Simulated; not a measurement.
**Pd(111) / 1 layer Au(111) / Pd(111): conductance against the energy step**

Wanted: the least effort in the energy step that serves for the transmission of Pd(111) / 1 layer Au(111) / Pd(111).

Method: plane-wave DFT, PBE, PAW files; ballistic transport by layer matching (Landauer), zero bias.

**1. Set-up**

The cell holds 9 atoms: 8 Pd and 1 Au. Cell: a = 2.751 Å, b = 2.751 Å, c = 20.554 Å, α = 90.0°, β = 90.0°, γ = 120.0°. It derives from Pd and Au. Regions: lead, 8 atoms (8 Pd); films, 1 atom (1 Au). The structure is stacked along c, and the current runs across the ab planes.

As a file:

```cif
data_structure
_symmetry_space_group_name_H-M 'P 1'
_symmetry_Int_Tables_number 1
_cell_length_a 2.7505
_cell_length_b 2.7505
_cell_length_c 20.5545
_cell_angle_alpha 90.000
_cell_angle_beta 90.000
_cell_angle_gamma 120.000
_cell_volume 134.67
loop_
_atom_site_label
_atom_site_type_symbol
_atom_site_fract_x
_atom_site_fract_y
_atom_site_fract_z
_atom_site_occupancy
Pd1 Pd 0.00000 0.00000 0.05463 1
Pd2 Pd 0.33333 0.66667 0.16389 1
Pd3 Pd 0.66667 0.33333 0.27315 1
Pd4 Pd 0.00000 0.00000 0.38241 1
Au5 Au 0.33333 0.66667 0.50000 1
Pd6 Pd 0.66667 0.33333 0.61759 1
Pd7 Pd 0.00000 0.00000 0.72685 1
Pd8 Pd 0.33333 0.66667 0.83611 1
Pd9 Pd 0.66667 0.33333 0.94537 1
```

**2. Rung 1**

This rung of a ladder sets the energy step to 0.038 eV. Energies from -0.27 to 0.27 eV in steps of 0.038 eV cover the slope of the Fermi function at 300 K, so the program can form a conductance.

The input, input.yaml:

```yaml
crystal:
  lattice:
    - [2.7505039575, 0.0, 0.0]
    - [-1.3752519787, 2.3820063004, 0.0]
    - [0.0, 0.0, 20.5544674544]
  atoms:
    - { symbol: Pd, position: [0.0, 0.0, 0.0546299018] }
    - { symbol: Pd, position: [0.3333333333, 0.6666666667, 0.1638897054] }
    - { symbol: Pd, position: [0.6666666667, 0.3333333333, 0.273149509] }
    - { symbol: Pd, position: [0.0, 0.0, 0.3824093126] }
    - { symbol: Au, position: [0.3333333333, 0.6666666667, 0.5] }
    - { symbol: Pd, position: [0.6666666667, 0.3333333333, 0.6175906874] }
    - { symbol: Pd, position: [0.0, 0.0, 0.726850491] }
    - { symbol: Pd, position: [0.3333333333, 0.6666666667, 0.8361102946] }
    - { symbol: Pd, position: [0.6666666667, 0.3333333333, 0.9453700982] }
kpoints:
  mp_grid: { grid: [13, 13, 2] }
hamiltonian:
  xc: pbe
scf:
  occupations: { method: fermi_dirac, width: 0.1 }
output:
  transmission:
    leads: [[0, 1]]
    kmesh: [20, 20]
    e_range: [-0.27, 0.27]
    de: 0.038
```

Command:

```
$ dft run input.yaml --threads 4 --pin off --max-ram 8192MiB --backend cpu --events-out ev --progress --plain --runs-dir out
```

Numbers of over 12 decimals in the logs are rounded to 6 here.

The log of the run:

```text
Engine: dft, aarch64-unknown-linux-gnu
Pseudopotentials: kind: paw
Pseudopotential: Pd, paw, valence charge 18, recommended cutoff 420 eV (normal), Pd.paw
Pseudopotential: Au, paw, valence charge 19, recommended cutoff 420 eV (normal), Au.paw
Functional definition: PBE
  parameter kappa = 0.804
  parameter beta = 0.066725
  exchange = pbe_x(kappa = kappa, mu = beta*pi^2/3)
  correlation = pbe_c(beta = beta)
Crystal: 9 atoms, lattice volume = 134.667 Å³
Basis set: ecut = 420 eV, 2619 PW (Γ)
Bands: 98, of which v1, the nominal top of the filled ones, is band 82 counted from 1 (81 counted from 0)
Symmetry: 12 space group operations
Space group: P-3m1 (ITA 164), of the structure as read, at distance tolerance 5.1e-5 Å
k-points: 42 of 338
Non-local potential: Pd, projectors of the file, l = 0: 2, l = 1: 2, l = 2: 2, l = 3: 1
Non-local potential: Au, projectors of the file, l = 0: 3, l = 1: 2, l = 2: 2, l = 3: 1
PAW form: soft (Blöchl's): semilocal exchange-correlation on the pseudo side does not see the compensation charge
PAW one-centre angular grid: Pd, 590 points (default); XC on 64 Gauss nodes
PAW one-centre angular grid: Au, 590 points (default); XC on 64 Gauss nodes
Initial density: superposition of atomic densities (neutral atoms: chi_scale 0, normalization atom), corrected by the library's trained network
Initial wavefunctions: pseudopotential atomic-orbital guess
Functional: x = pbe(κ = 0.804, μ = 0.219515), c = pbe(β = 0.066725)
SCF iter   1: F=—  HF=-68932.313670 eV  |F-HF|=—  |Δ(HF+E_count)|=         —  Δρ=7.37e-3  dr2=1.67e0  ethr=1.77e-3  ⟨swp⟩=5.5  Hψ=14406  notcnv=0  defer=143
preconditioner: auto → Kerker (q_TF=auto, 2.817 Å⁻¹)  [metal: Δε(μ)=0.007 eV  Ē_g=9.244 eV  σ=0.100 eV  W_gap=0.02  n_scr=60 (ndim 8)  ℏωp=30.5 eV  f_vac=0.000  D(μ)=15.13/eV (n_scr^D=166)]
SCF iter   2: F=—  HF=-68932.306241 eV  |F-HF|=—  |Δ(HF+E_count)|=   7.43e-3  Δρ=3.73e-3  dr2=7.05e-1  ethr=1.02e-3  ⟨swp⟩=1.0  Hψ=4750  notcnv=0  defer=148
SCF iter   3: F=—  HF=-68932.298526 eV  |F-HF|=—  |Δ(HF+E_count)|=   7.72e-3  Δρ=1.14e-3  dr2=9.85e-2  ethr=4.33e-4  ⟨swp⟩=1.0  Hψ=3843  notcnv=0  defer=148
SCF iter   4: F=—  HF=-68932.296752 eV  |F-HF|=—  |Δ(HF+E_count)|=   1.77e-3  Δρ=5.42e-4  dr2=1.07e-3  ethr=6.04e-5  ⟨swp⟩=1.0  Hψ=3843  notcnv=0  defer=148
SCF iter   5: F=—  HF=-68932.296658 eV  |F-HF|=—  |Δ(HF+E_count)|=   9.40e-5  Δρ=1.40e-4  dr2=2.90e-4  ethr=6.55e-7  ⟨swp⟩=1.0  Hψ=4703  notcnv=0  defer=152
SCF iter   6: F=—  HF=-68932.296656 eV  |F-HF|=—  |Δ(HF+E_count)|=   2.36e-6  Δρ=5.73e-5  dr2=4.08e-5  ethr=1.78e-7  ⟨swp⟩=1.0  Hψ=3843  notcnv=0  defer=152
SCF iter   7: F=—  HF=-68932.296638 eV  |F-HF|=—  |Δ(HF+E_count)|=   1.76e-5  Δρ=1.85e-5  dr2=5.26e-6  ethr=2.50e-8  ⟨swp⟩=1.0  Hψ=3841  notcnv=0  defer=152
SCF iter   8: F=—  HF=-68932.296638 eV  |F-HF|=—  |Δ(HF+E_count)|=   1.16e-7  Δρ=6.32e-6  dr2=4.17e-7  ethr=3.23e-9  ⟨swp⟩=1.0  Hψ=3842  notcnv=0  defer=152
SCF iter   9: F=-68932.296638 eV  HF=-68932.296638 eV  |F-HF|=2.93e-8  |Δ(HF+E_count)|=   1.13e-8  Δρ=2.12e-6  dr2=3.09e-8  ethr=6.13e-11  ⟨swp⟩=8.0  Hψ=11786  notcnv=0
SCF 1 converged in 9 iterations: F = -68932.296638 eV  dr2 = 3.09e-8
  greatest PAW one-centre occupation: 1.000 electrons in one spin orbital (limit 2), on the Au atom at site 4 (counted from 0), in its partial waves of l = 0
transmission: 138 of 1364 steps passed
transmission: 274 of 1364 steps passed
[...]
transmission: 1364 of 1364 steps passed
SCF converged after 9 iterations
Free energy (F): -68932.296638 eV
Harris-Foulkes:  -68932.296638 eV  (|F-HF|=2.93e-8)
Internal energy: -68931.812099 eV  (E = F + TS)
E sigma→0 (E₀):  -68932.054368 eV
Entropy (-TS):   -0.484539 eV (-53.838 meV/atom)
Fermi energy:    19.981143 eV
--- Per-component energies (eV) ---
  E_band       = -1284.843564
  E_kinetic    = 4719.081543
  E_local      = -15765.145135  (includes V_loc(G=0)·N_el)
  E_nonlocal   = 1811.678744
  E_hartree    = 6459.112923
  E_xc         = -1579.784195
  E_vxc        = -1971.537813  (∫ρ·V_xc dr)
  E_paw        = -39708.836026  (= ΣΔE_a)
  E_vpaw       = -2997.153066  (= ΣTr[D̂ρ^β])
  E_aug_tail   = 0.003246  (compensation charges beyond the density's cutoff)
  E_ewald      = -24867.923198
  E_smearing   = -0.484539  (= −TS)
  E_closure    = 0.000000  (closes the sum)
  Σ components = -68932.296638   (vs F -68932.296638, Δ=0.00e0)
--- Band table (eV; the first three rows and the last of 42) ---
  k-point 0: bands = [... 78 lower, 18.8257, 18.8257, 19.1574, 19.1574, 19.3845, 19.3845, 19.7276, 19.7276, ... 12 higher]
  k-point 1: bands = [... 78 lower, 18.8807, 18.9377, 19.0740, 19.0740, 19.1786, 19.4676, 19.4676, 19.6705, ... 12 higher]
  k-point 2: bands = [... 78 lower, 18.7854, 18.9118, 18.9432, 19.0939, 19.0949, 19.4676, 19.5186, 19.6945, ... 12 higher]
  k-point 41: bands = [... 78 lower, 19.7556, 19.7797, 19.9316, 23.8684, 24.7940, 25.2091, 25.3408, 25.5357, ... 12 higher]
--- Transmission ---
  basis      : 55 plane waves across, 31 finite elements along
  points     : 44, standing for a mesh of 20 x 20
  filling    : by the input's occupations and mesh, since the crystals that have channels conduct as metals do. If one of these is a semiconductor, that mesh has misplaced its level
  energies   : 15 from -0.270000 to 0.262000 eV about the Fermi level, 0.038000 eV apart; the leads are filled to 0.000000 eV, and channels, transmission and decay are at -0.004000 eV
  crystal 0  : Pd1, at the sites [0, 1], period 2.2458 Å, over 17.97 Å; its Hamiltonian steps by up to 5.6 meV
    offset         : up to 0.0000 Å between an atom of the period and one for which it stands
    filled         : 48.0 meV over the level at which it is neutral
    channels       : 1.307500e0 a spin
    conductance    : 1.5534e15 S/m² at 300 K; may be off by some 0.0 % by where its bands' edges are placed, 5.0 % from the k-mesh, 16.0 % from the distance to neutral
    slowest decay  : 0.1608 /Å at (0.3500, 0.3000)
  junction   : crystal 0 to crystal 0, 0.70 to 19.01 Å
    transmission   : 6.215025e-1 a spin
    conductance    : 7.3868e14 S/m² at 300 K (7.1148e14 on every other point, 7.4663e14 on every other energy)
    error estimate : 1.1 % from the energy spacing and 1.5 % from band edges of the leads and from resonances (wavevectors taken as independent; lower de), 6.9 % from the k-mesh, 4.6 % from the steps of its leads' Hamiltonians or their offsets (lay more layers), 12.4 % from the distance to neutral
    resistance     : 7.0998e-4 Ω µm² beyond half of each lead's own
```

It took 32 s on 4 threads of Arm Neoverse V1, shared host; peak memory 0.77 GiB; 1.8 min of CPU time.

The column dr2 measures how far the density is from self-consistency, as an energy; F and HF (Harris–Foulkes) agree once it is small.

This step gave:

| Quantity | Value |
| --- | --- |
| free energy | -68932.2966 eV |
| energy at zero smearing | -68932.0544 eV |
| Fermi energy | 19.98 eV |
| cell area | 6.552 Å² |
| step of the lead's potential | 5.6 meV |
| ballistic conductance of the lead | 1.55e15 S/m² |
| estimated errors of the lead's conductance | 0, 5, 16 % (band edges, k-mesh, distance from neutral) |
| lead conductance per cell | 1.314 G₀ |
| conductance of the junction | 7.39e14 S/m² |
| junction conductance per cell | 0.6246 G₀ |
| estimated errors of the junction's conductance | 1.1, 1.5, 6.9, 4.6, 12.4 % (energy step, band edges, k-mesh, leads' steps, distance from neutral) |
| area resistance that the stack adds (contact term taken off, spin by spin) | 0.7100 fΩ m² |

Per spin. Transmission, zone mean against energy, zero at the Fermi level:

```csv
energy (eV),"transmission, zone mean"
-0.270,0.938
-0.232,0.959
-0.194,0.922
-0.156,0.864
-0.118,0.790
-0.080,0.761
-0.042,0.705
-0.004,0.622
0.034,0.550
0.072,0.530
0.110,0.510
0.148,0.483
0.186,0.467
0.224,0.450
0.262,0.440
```

Per spin. Open channels, zone mean, lead against energy, zero at the Fermi level:

```
energy (eV)  open channels, zone mean, lead
     -0.270                            1.88
     -0.232                            2.02
     -0.194                            2.01
     -0.156                            2.12
     -0.118                            1.94
     -0.080                            1.67
     -0.042                            1.44
     -0.004                            1.31
      0.034                            1.20
      0.072                           0.932
      0.110                           0.887
      0.148                           0.873
      0.186                           0.873
      0.224                           0.618
      0.262                           0.497
```

Transmission over k1 and k2. At -0.0040 eV from the Fermi level (the log's summary may quote the solved energy on the other side of it).

Ten even steps from '0' (0.00) to '9' (1.07):
```
85613333165841122114
66951000159661311131
21599999999512110011
13199999999913121012
63099999999990362112
13099999999999031131
23099999889999903211
61199998888899991164
86599998877889999568
65999999876789999995
88659999887788999956
64611999988888999911
21123099999889999903
11311309999999999903
62112630999999999903
12101213199999999913
21100112159999999951
61311131669510001596
84112211485613333165
68621612686862161268
```
Columns: k1 (b1) from -0.5 to 0.45; rows upwards: k2 (b2) from -0.5 to 0.45.

The lead's potential steps by 5.6 meV from period to period, small in itself. The program estimates the junction's conductance to 6.9 % from the k-mesh, 12 % from the leads' distance from neutral and 4.6 % from their steps.

By hand: 1/G − 1/G_lead = 1/0.7387 − 1/1.553 = 0.710 fΩ m² with G in 10¹⁵ S/m².

**3. Rung 2**

This rung of a ladder sets the energy step to 0.026 eV.

input.yaml, as its differences from that of step 2:

```diff
@@ -26,2 +26,2 @@
     e_range: [-0.27, 0.27]
-    de: 0.038
+    de: 0.026
```

The log of the run:

```text
[...]
Crystal: 9 atoms, lattice volume = 134.667 Å³
Basis set: ecut = 420 eV, 2619 PW (Γ)
Bands: 98, of which v1, the nominal top of the filled ones, is band 82 counted from 1 (81 counted from 0)
Symmetry: 12 space group operations
[...]
k-points: 42 of 338
[...]
--- Transmission ---
  basis      : 55 plane waves across, 31 finite elements along
  points     : 44, standing for a mesh of 20 x 20
[...]
filled         : 48.4 meV over the level at which it is neutral
    channels       : 1.337500e0 a spin
[...]
slowest decay  : 0.1561 /Å at (0.3500, 0.3000)
  junction   : crystal 0 to crystal 0, 0.70 to 19.01 Å
    transmission   : 6.305156e-1 a spin
[...]
resistance     : 7.0939e-4 Ω µm² beyond half of each lead's own
[key lines of the parts left out:]
SCF converged after 9 iterations
Free energy (F): -68932.296638 eV
Fermi energy:    19.981143 eV
```

The job ended after 34 s (4 threads; peak memory 0.77 GiB).

Numbers from this step:

```
estimated errors of the lead's conductance                                 : 0, 5, 16.1 % (band edges, k-mesh, distance from neutral)
junction conductance per cell                                              : 0.6249 G₀
estimated errors of the junction's conductance                             : 0.1, 0, 6.9, 5.4, 12.6 % (energy step, band edges, k-mesh, leads' steps, distance from neutral)
area resistance that the stack adds (contact term taken off, spin by spin) : 0.7094 fΩ m²
```

The conductance of the junction is 7.4e14 S/m², 0.046 % over the 7.4e14 S/m² of the last finished run, within the error estimates, leads' steps apart, of 12 and 13 %.

**4. Rung 3**

This rung of a ladder sets the energy step to 0.013 eV.

input.yaml, as its differences from that of step 3:

```diff
@@ -26,2 +26,2 @@
     e_range: [-0.27, 0.27]
-    de: 0.026
+    de: 0.013
```

The log of the run:

```text
[...]
Crystal: 9 atoms, lattice volume = 134.667 Å³
Basis set: ecut = 420 eV, 2619 PW (Γ)
Bands: 98, of which v1, the nominal top of the filled ones, is band 82 counted from 1 (81 counted from 0)
Symmetry: 12 space group operations
[...]
k-points: 42 of 338
[...]
--- Transmission ---
  basis      : 55 plane waves across, 31 finite elements along
  points     : 44, standing for a mesh of 20 x 20
[...]
filled         : 48.1 meV over the level at which it is neutral
    channels       : 1.307500e0 a spin
[...]
slowest decay  : 0.1661 /Å at (0.3500, 0.3000)
  junction   : crystal 0 to crystal 0, 0.70 to 19.01 Å
    transmission   : 6.157150e-1 a spin
[...]
resistance     : 7.0943e-4 Ω µm² beyond half of each lead's own
[key lines of the parts left out:]
SCF converged after 9 iterations
Free energy (F): -68932.296638 eV
Fermi energy:    19.981143 eV
```

Run time: 41 s. Hardware: 4 threads; peak memory 0.77 GiB.

This step gave:

```
estimated errors of the lead's conductance     : 0, 5, 16 % (band edges, k-mesh, distance from neutral)
lead conductance per cell                      : 1.313 G₀
estimated errors of the junction's conductance : 0.1, 0, 6.9, 5.2, 12.5 % (energy step, band edges, k-mesh, leads' steps, distance from neutral)
```

The conductance of the junction is 7.4e14 S/m², 0.0014 % under the 7.4e14 S/m² of the last finished run, within the error estimates, leads' steps apart, of 13 and 12 %.

**5. Rung 4**

This rung of a ladder sets the energy step to 0.0065 eV.

input.yaml, as its differences from that of step 4:

```diff
@@ -26,2 +26,2 @@
     e_range: [-0.27, 0.27]
-    de: 0.013
+    de: 0.0065
```

The log of the run:

```text
[...]
Crystal: 9 atoms, lattice volume = 134.667 Å³
Basis set: ecut = 420 eV, 2619 PW (Γ)
Bands: 98, of which v1, the nominal top of the filled ones, is band 82 counted from 1 (81 counted from 0)
Symmetry: 12 space group operations
[...]
k-points: 42 of 338
[...]
--- Transmission ---
  basis      : 55 plane waves across, 31 finite elements along
  points     : 44, standing for a mesh of 20 x 20
[...]
filled         : 48.1 meV over the level at which it is neutral
    channels       : 1.307500e0 a spin
[...]
slowest decay  : 0.1661 /Å at (0.3500, 0.3000)
  junction   : crystal 0 to crystal 0, 0.70 to 19.01 Å
    transmission   : 6.157150e-1 a spin
[...]
resistance     : 7.0937e-4 Ω µm² beyond half of each lead's own
[key lines of the parts left out:]
SCF converged after 9 iterations
Free energy (F): -68932.296638 eV
Fermi energy:    19.981143 eV
```

It took 57 s on 4 threads; peak memory 0.77 GiB.

This step gave:

- estimated errors of the junction's conductance: 0, 0, 6.9, 5.3, 12.5 % (energy step, band edges, k-mesh, leads' steps, distance from neutral)

Per spin. Table of transmission, zone mean by energy, zero at the Fermi level:

```csv
energy (eV),"transmission, zone mean"
-0.25050,0.925
-0.22450,0.962
-0.19850,0.929
-0.17250,0.910
-0.15300,0.858
-0.12700,0.809
-0.10100,0.762
-0.07500,0.758
-0.04900,0.723
-0.02300,0.652
0.00300,0.616
0.02250,0.585
0.04850,0.545
0.07450,0.528
0.10050,0.523
0.12650,0.497
0.15250,0.481
0.17200,0.472
0.19800,0.458
0.22400,0.450
0.25000,0.442
```

The conductance of the junction is 7.4e14 S/m², 0.0027 % over the 7.4e14 S/m² of the last finished run, within the error estimates, leads' steps apart, of 12 and 12 %.

**6. The ladder**

Times are for 4 threads of Arm Neoverse V1, shared host. The runs compared:

```
no.  rung (eV)  conductance of the junction (S/m²)  area resistance that the stack adds (contact term taken off, spin by spin) (fΩ m²)  time  memory (GiB)
  1     0.0065                             7.39e14                                                                              0.7094  57 s          0.77
  2      0.013                             7.39e14                                                                              0.7094  41 s          0.77
  3      0.026                             7.39e14                                                                              0.7094  34 s          0.77
  4      0.038                             7.39e14                                                                              0.7100  32 s          0.77
```

The runs together. The transmission, zone mean by energy, zero at the Fermi level:

```
energy (eV)  0.0065  0.013  0.026  0.038
   -0.25050   0.925  0.929  0.931  0.949
   -0.23100   0.960  0.960  0.944  0.958
   -0.22450   0.962  0.959  0.951  0.952
   -0.21800   0.959  0.959  0.959  0.945
   -0.19850   0.929  0.930  0.930  0.926
   -0.17250   0.910  0.908  0.905  0.889
   -0.15300   0.858  0.858  0.869  0.858
   -0.12700   0.809  0.809  0.809  0.807
   -0.10100   0.762  0.762  0.772  0.777
   -0.07500   0.758  0.758  0.752  0.754
   -0.04900   0.723  0.723  0.714  0.715
   -0.02300   0.652  0.652  0.658  0.663
    0.00300   0.616  0.616  0.616  0.608
    0.02250   0.585  0.580  0.587  0.572
    0.04850   0.545  0.545  0.541  0.543
    0.07450   0.528  0.530  0.533  0.529
    0.10050   0.523  0.520  0.519  0.515
    0.12650   0.497  0.497  0.498  0.499
    0.15250   0.481  0.481  0.481  0.481
    0.17200   0.472  0.472  0.472  0.473
    0.19800   0.458  0.458  0.458  0.462
    0.22400   0.450  0.450  0.450  0.450
    0.25000   0.442  0.442  0.442  0.443
```

**7. Outcome**

```yaml
conductance_energy_step_0p038: 0.7387×10¹⁵ S/m²
conductance_energy_step_0p026: 0.7390×10¹⁵ S/m²
conductance_energy_step_0p013: 0.7390×10¹⁵ S/m²
conductance_energy_step_0p0065: 0.7390×10¹⁵ S/m²
```

**Reading.** Over the ladder the conductance spans 0.047 %. Distance from the last rung (0.0065, 57 s): 0.038: 0.047 % in 32 s; 0.026: 0.0014 % in 34 s; 0.013: 0.0027 % in 41 s. From 0.038 on, every rung lies within 2 % of the last, at 56 % of its time. The area resistance, a difference of two terms and so more sensitive, spans 0.709 to 0.710 fΩ m² over the rungs at advised settings. The last rung is a reference, not a proven limit, and errors from the settings that all rungs share don't show in this ladder. Spin-orbit coupling is left out, which matters for Au. The program's error estimate for the conductance, leads' steps apart, is near 13 %. Au(111) is compressed by 4.6 % in plane to fit Pd(111).

[Logs are printed without paths, hosts, clocks, repeated set-up lines and the standing remarks that a program may print on its own settings, such as how far it seeks lower states.]

[Hosts, paths, dates, database ids (printed as entryN), source tags and the programs' standing remarks are cut or masked in the printed files.]
